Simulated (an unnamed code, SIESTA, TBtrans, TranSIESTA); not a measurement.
# H2 in line between two Nb chains (relaxed at zero bias, lead layers held): electron transport, part 4 of 5

Which level of theory is enough for the transmission of H2 in line between two Nb chains (relaxed at zero bias, lead layers held)? The current runs along the third cell vector; the first and last atoms are layers of the leads.

SIESTA 5.4.2, the unnamed code, TranSIESTA 5.4.2 and TBtrans 5.4.2; PBE, numerical atomic orbitals (DZP), PseudoDojo norm-conserving files converted to PSML; other levels are named step by step (the session's first sound run).

So far, transmission at the Fermi level: step 3 (the same cell by plane waves, PBE) 1.10; step 6 (TBtrans, PBE PseudoDojo norm-conserving, case PBE, DZP) 1.04. Also open channels of the lead: step 6 6.00.

### Step 7. The junction at zero bias, case two zetas on s and p semicore shells

This step: PBE, numerical atomic orbitals (DZP), PseudoDojo norm-conserving files converted to PSML; open system by non-equilibrium Green functions (TranSIESTA 5.4.2).

Changed here: two zetas on s and p semicore shells. A second zeta on the semicore shells lowers the energy and can shift d bands. The electrode was run again at this level first.

File DEV.fdf:

```
SystemLabel DEV
NumberOfAtoms 14
NumberOfSpecies 2
%block ChemicalSpeciesLabel
  1 41 Nb
  2 1 H
%endblock ChemicalSpeciesLabel
LatticeConstant 1.0 Ang
%block LatticeVectors
  9.000000 0.000000 0.000000
  0.000000 9.000000 0.000000
  0.000000 0.000000 29.462000
%endblock LatticeVectors
AtomicCoordinatesFormat Ang
%block AtomicCoordinatesAndAtomicSpecies
  4.500000 4.500000 1.175000 1
  4.500000 4.500000 3.525000 1
  4.500000 4.500000 5.875000 1
  4.500000 4.500000 8.225000 1
  4.500000 4.500000 10.532069 1
  4.500000 4.500000 12.592694 1
  4.500000 4.500000 14.303751 2
  4.500000 4.500000 15.158244 2
  4.500000 4.500000 16.869301 1
  4.500000 4.500000 18.929930 1
  4.500000 4.500000 21.237000 1
  4.500000 4.500000 23.587000 1
  4.500000 4.500000 25.937000 1
  4.500000 4.500000 28.287000 1
%endblock AtomicCoordinatesAndAtomicSpecies
XC.Functional GGA
XC.Authors PBE
PAO.BasisSize DZP
PAO.EnergyShift 0.01 Ry
PAO.SplitNorm 0.15
Mesh.Cutoff 300 Ry
ElectronicTemperature 300 K
Spin non-polarized
MaxSCFIterations 200
SCF.MustConverge true
SCF.DM.Tolerance 0.002
SCF.H.Tolerance 0.03 eV
TS.SCF.DM.Tolerance 0.0001
TS.SCF.H.Tolerance 2.205e-04 Ry
SCF.Mixer.Method Pulay
SCF.Mixer.Weight 0.1
SCF.Mixer.History 10
WriteMullikenPop 1
%block PAO.Basis
Nb 4
  n=4 0 2
    0.0 0.0
  n=5 0 2 P 1
    0.0 0.0
  n=4 1 2
    0.0 0.0
  n=4 2 2
    0.0 0.0
%endblock PAO.Basis
%block kgrid.MonkhorstPack
  1 0 0 0.0
  0 1 0 0.0
  0 0 6 0.0
%endblock kgrid.MonkhorstPack
%block TS.Elecs
  Left
  Right
%endblock TS.Elecs
%block TS.Elec.Left
  HS ELEC.TSHS
  DM-init bulk
  chemical-potential Left
  semi-inf-direction -A3
  electrode-position 1
  bulk true
  Eta 0.0001 eV
  Out-of-core true
  tbt.Out-of-core false
%endblock TS.Elec.Left
%block TS.Elec.Right
  HS ELEC.TSHS
  DM-init bulk
  chemical-potential Right
  semi-inf-direction +A3
  electrode-position end -1
  bulk true
  Eta 0.0001 eV
  Out-of-core true
  tbt.Out-of-core false
%endblock TS.Elec.Right
%block TS.ChemPots
  Left
  Right
%endblock TS.ChemPots
%block TS.ChemPot.Left
  mu V/2
  contour.eq
    begin
      C-Left
      T-Left
    end
%endblock TS.ChemPot.Left
%block TS.Contour.C-Left
  part circle
  from -80.0 eV + V/2 to -10 kT + V/2
  points 40
  method g-legendre
%endblock TS.Contour.C-Left
%block TS.Contour.T-Left
  part tail
  from prev to inf
  points 10
  method g-fermi
%endblock TS.Contour.T-Left
%block TS.ChemPot.Right
  mu -V/2
  contour.eq
    begin
      C-Right
      T-Right
    end
%endblock TS.ChemPot.Right
%block TS.Contour.C-Right
  part circle
  from -80.0 eV - V/2 to -10 kT - V/2
  points 40
  method g-legendre
%endblock TS.Contour.C-Right
%block TS.Contour.T-Right
  part tail
  from prev to inf
  points 10
  method g-fermi
%endblock TS.Contour.T-Right
TS.Elecs.Neglect.Principal true
TS.Contours.Eq.Pole 2.5 eV
%block TS.Contours.nEq
  neq
%endblock TS.Contours.nEq
%block TS.Contour.nEq.neq
  part line
  from -|V|/2 - 5 kT to |V|/2 + 5 kT
  delta 0.02 eV
  method mid-rule
%endblock TS.Contour.nEq.neq
SaveElectrostaticPotential true
DM.UseSaveDM true
SolutionMethod transiesta
TS.Voltage 0 eV
TS.SCF.dQ.Converge false
TS.Contours.nEq.Eta 0.005 eV
```

Launch:

```sh
OMP_NUM_THREADS=1 mpirun -n 4 siesta DEV.fdf > semicore.scf0.out
```

The log of the run:

```text
[...]
initatomlists: Number of atoms, orbitals, and projectors:     14   286   226
siesta: k-grid: Number of k-points = 4
ts: Voltage                                         =    0.0000 Volts
Attempting to read DM, EDM from TSDE file... Failed...
Attempting to read DM from file... Failed...
InitMesh: MESH = 96 x 96 x 320 = 2949120
[...]
iscf     Eharris(eV)        E_KS(eV)     FreeEng(eV)     dDmax    Ef(eV) dHmax(eV)
[...]
ts-scf:   13   -25995.228445   -25995.702029   -25995.702029  0.005211 -3.495490  0.032005
[...]
ts-q:    53.209    50.824     1.003    50.824     1.003  0.401E-01
ts-scf:   16   -25995.789880   -25995.790056   -25995.790056  0.000030 -3.495490  0.001197
[...]
SCF Convergence by DM+H criterion
max |DM_out - DM_in|         :     0.0000299811
max |H_out - H_in|      (eV) :     0.0011969077
     Q(TS) - Q(dev)          :     0.0401331708
SCF cycle converged after 16 iterations
Total charge                  [Q]  :    158.04013
Excess charge                [dQ]  :  4.01332E-02
siesta:         Total =  -20307.969134
siesta:         Fermi =      -3.495490
dhscf: Vacuum level (max, mean) =   -0.016033   -0.132222 eV
Job completed
```

The open region is not held to a fixed charge; it ends 0.040 electron over neutrality, which can shift levels.

### Step 8. Transmission at zero bias, case two zetas on s and p semicore shells

This step: PBE, numerical atomic orbitals (DZP), PseudoDojo norm-conserving files converted to PSML; open system by non-equilibrium Green functions (TBtrans 5.4.2).

File TBT.fdf:

```
TS.Voltage 0 eV
%block TBT.k
  1 0 0 0.0
  0 1 0 0.0
  0 0 1 0.0
%endblock TBT.k
%block TBT.Contour.line
  from -2.0125 eV to 2.0125 eV
  delta 0.025 eV
  method mid-rule
%endblock TBT.Contour.line
TBT.T.Bulk true
TBT.DOS.Gf true
TBT.T.Eig 3
TBT.Elecs.Eta 0.0001 eV
TBT.DOS.A true
TBT.Current.Orb true
%include DEV.fdf
```

Launch:

```sh
OMP_NUM_THREADS=1 mpirun -n 4 tbtrans TBT.fdf > semicore.tbt0.out
```

The log of the run:

```text
[set-up: chosen lines alone; mixer, timer, moment and ruler lines and repeats of a warning are left out throughout]
                           *  WELCOME TO TBtrans  *
reinit: Reading from file TBT.fdf
reinit: System Label: DEV
tbt: Number of transport k-points = 1
tbt: Electronic temperature (reference)             =  300.0000 K
tbt: No applied bias
tbt:           >> Electrodes <<
tbt: >> Left
tbt:   Chemical shift                               =    0.000000 eV
tbt:   Electronic temperature                       =  300.000000 K
[...]
tbt:   Chemical shift                               =    0.000000 eV
tbt:   Electronic temperature                       =  300.000000 K
tbt:   Electrode self-energy imaginary Eta          =  0.1000E-03 eV
ts:              >> TBtrans contour <<
 Left principal cell is perfect!
 Right principal cell is perfect!
Region (6): [A]-device
  [ 5 -- 10 ]
  [ 1 -- 4 ]
  [ 5 -- 9 ]
  [ 11 -- 14 ]
  [ 6 -- 10 ]
Region (2): [TRI] device region
tbt: Estimated file size of DEV.TBT.nc: 5.222 MB
[...]
Currents (ensure entire Fermi function window):
Left -> Right, V [V] / I [A]:  0.00000     V /  0.00000     A
Left -> Right, V [V] / P [W]:  0.00000     V /  0.00000     W
```

One spin. Transmission against energy, zero at the Fermi level:

energy (eV), transmission and a bar:
```
   -2.000       0.95 #######################
   -1.900       0.94 #######################
   -1.800       0.88 ######################
   -1.700       0.67 ################
   -1.600       0.09 
   -1.500       0.19 ###
   -1.400       0.39 ########
   -1.300       0.53 ############
   -1.200       0.65 ###############
   -1.100       0.75 ##################
   -1.000       0.83 ####################
   -0.900       0.89 ######################
   -0.800       0.94 #######################
   -0.700       0.98 ########################
   -0.600       1.00 #########################
   -0.500       1.02 #########################
   -0.400       1.03 ##########################
   -0.300       1.05 ##########################
   -0.200       1.05 ##########################
   -0.100       1.04 ##########################
    0.000       1.04 ##########################
    0.100       1.04 ##########################
    0.200       1.04 ##########################
    0.300       1.04 ##########################
    0.400       1.03 ##########################
    0.500       1.03 ##########################
    0.600       1.04 ##########################
    0.700       1.04 ##########################
    0.800       1.04 ##########################
    0.900       1.04 ##########################
    1.000       1.05 ##########################
    1.100       1.06 ##########################
    1.200       1.06 ###########################
    1.300       1.08 ###########################
    1.400       1.09 ###########################
    1.500       1.11 ############################
    1.600       1.14 ############################
    1.700       1.18 ##############################
    1.750       1.19 ##############################
    1.800       0.96 ########################
    1.900       0.96 ########################
    2.000       0.96 ########################
```

The conductance is 1.04 G0, within 0.5 % of that of the case PBE, DZP. The largest eigenchannels at the Fermi level pass 0.99, 0.015 and 0.015.

### Step 9. Self-consistent junction, 0 V, case basis SZP

This step: PBE, numerical atomic orbitals (SZP), PseudoDojo norm-conserving files converted to PSML; open system by non-equilibrium Green functions (TranSIESTA 5.4.2).

Changed here: basis SZP. A smaller basis is cheaper as a rule and a larger one more complete; the conductance shows what that is worth. The electrode was run again at this level first.

DEV.fdf: that of step 7 with these lines changed.

```diff
@@ -32,3 +32,3 @@
 XC.Authors PBE
-PAO.BasisSize DZP
+PAO.BasisSize SZP
 PAO.EnergyShift 0.01 Ry
@@ -48,13 +48,2 @@
 WriteMullikenPop 1
-%block PAO.Basis
-Nb 4
-  n=4 0 2
-    0.0 0.0
-  n=5 0 2 P 1
-    0.0 0.0
-  n=4 1 2
-    0.0 0.0
-  n=4 2 2
-    0.0 0.0
-%endblock PAO.Basis
 %block kgrid.MonkhorstPack
```

Launch:

```sh
OMP_NUM_THREADS=1 mpirun -n 4 siesta DEV.fdf > szp.scf0.out
```

The log of the run:

```text
[...]
initatomlists: Number of atoms, orbitals, and projectors:     14   164   226
siesta: k-grid: Number of k-points = 4
ts: Voltage                                         =    0.0000 Volts
Attempting to read DM, EDM from TSDE file... Failed...
Attempting to read DM from file... Failed...
InitMesh: MESH = 96 x 96 x 320 = 2949120
[...]
iscf     Eharris(eV)        E_KS(eV)     FreeEng(eV)     dDmax    Ef(eV) dHmax(eV)
[...]
ts-scf:   13   -25961.247502   -25961.337611   -25961.337611  0.000998 -3.645516  0.004886
[...]
ts-q:    53.387    51.148     0.743    51.148     0.743  0.213E-01
ts-scf:   16   -25961.332787   -25961.334546   -25961.334546  0.000023 -3.645516  0.000562
[...]
SCF Convergence by DM+H criterion
max |DM_out - DM_in|         :     0.0000230999
max |H_out - H_in|      (eV) :     0.0005617608
     Q(TS) - Q(dev)          :     0.0213163166
SCF cycle converged after 16 iterations
Total charge                  [Q]  :    158.02132
Excess charge                [dQ]  :  2.13163E-02
siesta:         Total =  -20303.256440
siesta:         Fermi =      -3.645516
dhscf: Vacuum level (max, mean) =   -0.040097   -0.119119 eV
Job completed
```

The open region is not held to a fixed charge; it ends 0.021 electron over neutrality, which is small. The largest force on an atom between the electrode layers and over 3 Å from them is 1.7 eV/Å.

### Step 10. T(E) at 0 V, case basis SZP

This step: PBE, numerical atomic orbitals (SZP), PseudoDojo norm-conserving files converted to PSML; open system by non-equilibrium Green functions (TBtrans 5.4.2).

TBT.fdf is that of step 8.

Launch:

```sh
OMP_NUM_THREADS=1 mpirun -n 4 tbtrans TBT.fdf > szp.tbt0.out
```

The log of the run:

```text
[set-up: chosen lines alone; mixer, timer, moment and ruler lines and repeats of a warning are left out throughout]
                           *  WELCOME TO TBtrans  *
reinit: Reading from file TBT.fdf
reinit: System Label: DEV
tbt: Number of transport k-points = 1
tbt: Electronic temperature (reference)             =  300.0000 K
tbt: No applied bias
tbt:           >> Electrodes <<
tbt: >> Left
tbt:   Chemical shift                               =    0.000000 eV
tbt:   Electronic temperature                       =  300.000000 K
[...]
tbt:   Electronic temperature                       =  300.000000 K
tbt:   Electrode self-energy imaginary Eta          =  0.1000E-03 eV
ts:              >> TBtrans contour <<
 Left principal cell is perfect!
 Right principal cell is perfect!
Region (6): [A]-device
  [ 5 -- 10 ]
  [ 1 -- 4 ]
  [ 5 -- 9 ]
  [ 11 -- 14 ]
  [ 6 -- 10 ]
Region (2): [TRI] device region
tbt: Estimated file size of DEV.TBT.nc: 2.072 MB
[...]
Currents (ensure entire Fermi function window):
Left -> Right, V [V] / I [A]:  0.00000     V /  0.00000     A
Left -> Right, V [V] / P [W]:  0.00000     V /  0.00000     W
```

One spin. Transmission against energy, zero at the Fermi level:

```tsv
energy (eV)	transmission
-2.000	0.987
-1.900	0.977
-1.800	0.953
-1.700	0.893
-1.600	0.708
-1.500	0.173
-1.400	0.226
-1.300	0.395
-1.200	0.521
-1.100	0.629
-1.000	0.725
-0.900	0.809
-0.800	0.879
-0.700	0.935
-0.600	0.976
-0.500	1.00
-0.400	1.02
-0.300	1.05
-0.200	1.05
-0.100	1.05
0.000	1.05
0.100	1.04
0.200	1.04
0.300	1.04
0.400	1.04
0.500	1.03
0.600	1.03
0.700	1.04
0.800	1.04
0.900	1.04
1.000	1.04
1.100	1.05
1.200	1.06
1.300	1.07
1.400	1.08
1.500	1.10
1.600	1.12
1.700	1.16
1.800	1.21
1.850	1.23
1.900	0.927
2.000	0.923
```

The conductance is 1.05 G0, within 0.5 % of that of the case PBE, DZP. The largest eigenchannels at the Fermi level pass 1.00, 0.017 and 0.017.

### Step 11. Self-consistent junction, 0 V, case basis TZP, energy shift 0.002 Ry

This step: PBE, numerical atomic orbitals (TZP), PseudoDojo norm-conserving files converted to PSML; open system by non-equilibrium Green functions (TranSIESTA 5.4.2).

Changed here: basis TZP, energy shift 0.002 Ry. A smaller basis is cheaper as a rule and a larger one more complete; the conductance shows what that is worth. The electrode was run again at this level first.

DEV.fdf: that of step 9 with these lines changed.

```diff
@@ -32,4 +32,4 @@
 XC.Authors PBE
-PAO.BasisSize SZP
-PAO.EnergyShift 0.01 Ry
+PAO.BasisSize TZP
+PAO.EnergyShift 0.002 Ry
 PAO.SplitNorm 0.15
```

Launch:

```sh
OMP_NUM_THREADS=1 mpirun -n 4 siesta DEV.fdf > long.scf0.out
```

The log of the run:

```text
[...]
initatomlists: Number of atoms, orbitals, and projectors:     14   312   226
siesta: k-grid: Number of k-points = 4
ts: Voltage                                         =    0.0000 Volts
Attempting to read DM, EDM from TSDE file... Failed...
Attempting to read DM from file... Failed...
InitMesh: MESH = 96 x 96 x 320 = 2949120
[...]
iscf     Eharris(eV)        E_KS(eV)     FreeEng(eV)     dDmax    Ef(eV) dHmax(eV)
[...]
ts-scf:   15   -25971.600784   -25971.530141   -25971.530141  0.000584 -4.218001  0.002210
[...]
ts-q:    53.424    51.010     0.804    51.010     0.804  0.424E-01
ts-scf:   18   -25971.512722   -25971.517704   -25971.517704  0.000059 -4.218001  0.000586
[...]
SCF Convergence by DM+H criterion
max |DM_out - DM_in|         :     0.0000588629
max |H_out - H_in|      (eV) :     0.0005860421
     Q(TS) - Q(dev)          :     0.0424027913
SCF cycle converged after 18 iterations
Total charge                  [Q]  :    158.04240
Excess charge                [dQ]  :  4.24028E-02
siesta:         Total =  -20315.957089
siesta:         Fermi =      -4.218001
dhscf: Vacuum level (max, mean) =   -0.133828   -0.248285 eV
Job completed
```

The open region is not held to a fixed charge; it ends 0.042 electron over neutrality, which can shift levels.

### Step 12. Transmission at zero bias, case basis TZP, energy shift 0.002 Ry

This step: PBE, numerical atomic orbitals (TZP), PseudoDojo norm-conserving files converted to PSML; open system by non-equilibrium Green functions (TBtrans 5.4.2).

TBT.fdf is that of step 10.

Launch:

```sh
OMP_NUM_THREADS=1 mpirun -n 4 tbtrans TBT.fdf > long.tbt0.out
```

The log of the run:

```text
[set-up: chosen lines alone; mixer, timer, moment and ruler lines and repeats of a warning are left out throughout]
                           *  WELCOME TO TBtrans  *
reinit: Reading from file TBT.fdf
reinit: System Label: DEV
tbt: Number of transport k-points = 1
tbt: Electronic temperature (reference)             =  300.0000 K
tbt: No applied bias
tbt:           >> Electrodes <<
tbt: >> Left
tbt:   Chemical shift                               =    0.000000 eV
tbt:   Electronic temperature                       =  300.000000 K
[...]
tbt:   Chemical shift                               =    0.000000 eV
tbt:   Electronic temperature                       =  300.000000 K
tbt:   Electrode self-energy imaginary Eta          =  0.1000E-03 eV
ts:              >> TBtrans contour <<
 Left principal cell is perfect!
 Right principal cell is perfect!
Region (6): [A]-device
  [ 5 -- 10 ]
  [ 1 -- 4 ]
  [ 5 -- 9 ]
  [ 11 -- 14 ]
  [ 6 -- 10 ]
Region (2): [TRI] device region
tbt: Estimated file size of DEV.TBT.nc: 7.774 MB
[...]
Currents (ensure entire Fermi function window):
Left -> Right, V [V] / I [A]:  0.00000     V /  0.00000     A
Left -> Right, V [V] / P [W]:  0.00000     V /  0.00000     W
```

One spin. The transmission by energy, zero at the Fermi level:

energy (eV), transmission and a bar from the least value:
```
   -2.000       0.96 ####################
   -1.900       0.96 ####################
   -1.800       0.94 ####################
   -1.700       0.90 ###################
   -1.600       0.78 ################
   -1.500       0.40 ######
   -1.400       0.14 
   -1.300       0.34 #####
   -1.200       0.47 ########
   -1.100       0.58 ###########
   -1.000       0.69 ##############
   -0.900       0.78 ################
   -0.800       0.86 ##################
   -0.700       0.92 ###################
   -0.600       0.96 ####################
   -0.500       1.00 #####################
   -0.400       1.02 ######################
   -0.300       1.06 #######################
   -0.200       1.06 #######################
   -0.100       1.06 #######################
    0.000       1.06 #######################
    0.100       1.06 #######################
    0.200       1.06 #######################
    0.300       1.06 #######################
    0.400       1.06 #######################
    0.500       1.06 #######################
    0.600       1.06 #######################
    0.700       1.06 #######################
    0.800       1.07 #######################
    0.900       1.07 #######################
    1.000       1.08 #######################
    1.100       1.09 #######################
    1.200       1.10 ########################
    1.300       1.11 ########################
    1.400       1.13 ########################
    1.500       1.15 #########################
    1.600       1.18 ##########################
    1.700       1.22 ###########################
    1.800       1.31 #############################
    1.825       1.35 ##############################
    1.900       1.00 #####################
    2.000       1.00 #####################
```

The conductance is 1.06 G0, 1.5 % over that of the case PBE, DZP. The largest eigenchannels at the Fermi level pass 1.00, 0.016 and 0.016.

### Step 13. Self-consistent junction, 0 V, case basis SZ

This step: PBE, numerical atomic orbitals (SZ), PseudoDojo norm-conserving files converted to PSML; open system by non-equilibrium Green functions (TranSIESTA 5.4.2).

Changed here: basis SZ. A smaller basis is cheaper as a rule and a larger one more complete; the conductance shows what that is worth. The electrode was run again at this level first.

DEV.fdf: that of step 11 with these lines changed.

```diff
@@ -32,4 +32,4 @@
 XC.Authors PBE
-PAO.BasisSize TZP
-PAO.EnergyShift 0.002 Ry
+PAO.BasisSize SZ
+PAO.EnergyShift 0.01 Ry
 PAO.SplitNorm 0.15
```

Launch:

```sh
OMP_NUM_THREADS=1 mpirun -n 4 siesta DEV.fdf > sz.scf0.out
```

The log of the run:

```text
[...]
initatomlists: Number of atoms, orbitals, and projectors:     14   122   226
siesta: k-grid: Number of k-points = 4
ts: Voltage                                         =    0.0000 Volts
Attempting to read DM, EDM from TSDE file... Failed...
Attempting to read DM from file... Failed...
InitMesh: MESH = 96 x 96 x 320 = 2949120
[...]
iscf     Eharris(eV)        E_KS(eV)     FreeEng(eV)     dDmax    Ef(eV) dHmax(eV)
[...]
ts-scf:   13   -26017.747867   -26017.749214   -26017.749214  0.000189 -3.041126  0.001308
[...]
ts-q:    53.428    51.193     0.673    51.193     0.673 -0.319E-01
ts-scf:   16   -26017.749568   -26017.749569   -26017.749569  0.000001 -3.041126  0.000029
[...]
SCF Convergence by DM+H criterion
max |DM_out - DM_in|         :     0.0000006754
max |H_out - H_in|      (eV) :     0.0000293308
     Q(TS) - Q(dev)          :    -0.0319414602
SCF cycle converged after 16 iterations
Total charge                  [Q]  :    157.96806
Excess charge                [dQ]  : -3.19415E-02
siesta:         Total =  -20292.447553
siesta:         Fermi =      -3.041126
dhscf: Vacuum level (max, mean) =   -0.007978   -0.089671 eV
Job completed
```

The open region is not held to a fixed charge; it ends 0.032 electron under neutrality, which can shift levels. The largest force on an atom between the electrode layers and over 3 Å from them is 2.3 eV/Å.

(Part 4 of 5 ends here.)

[Logs are printed without paths, hosts, clocks, repeated set-up lines and the standing remarks that a program may print on its own settings, such as how far it seeks lower states.]

[Hosts, paths, dates, database ids (printed as entryN), source tags and the programs' standing remarks are cut or masked in the printed files.]

[The hand estimate by Mott's formula is printed only where it lies within 25 % of the full integral.]
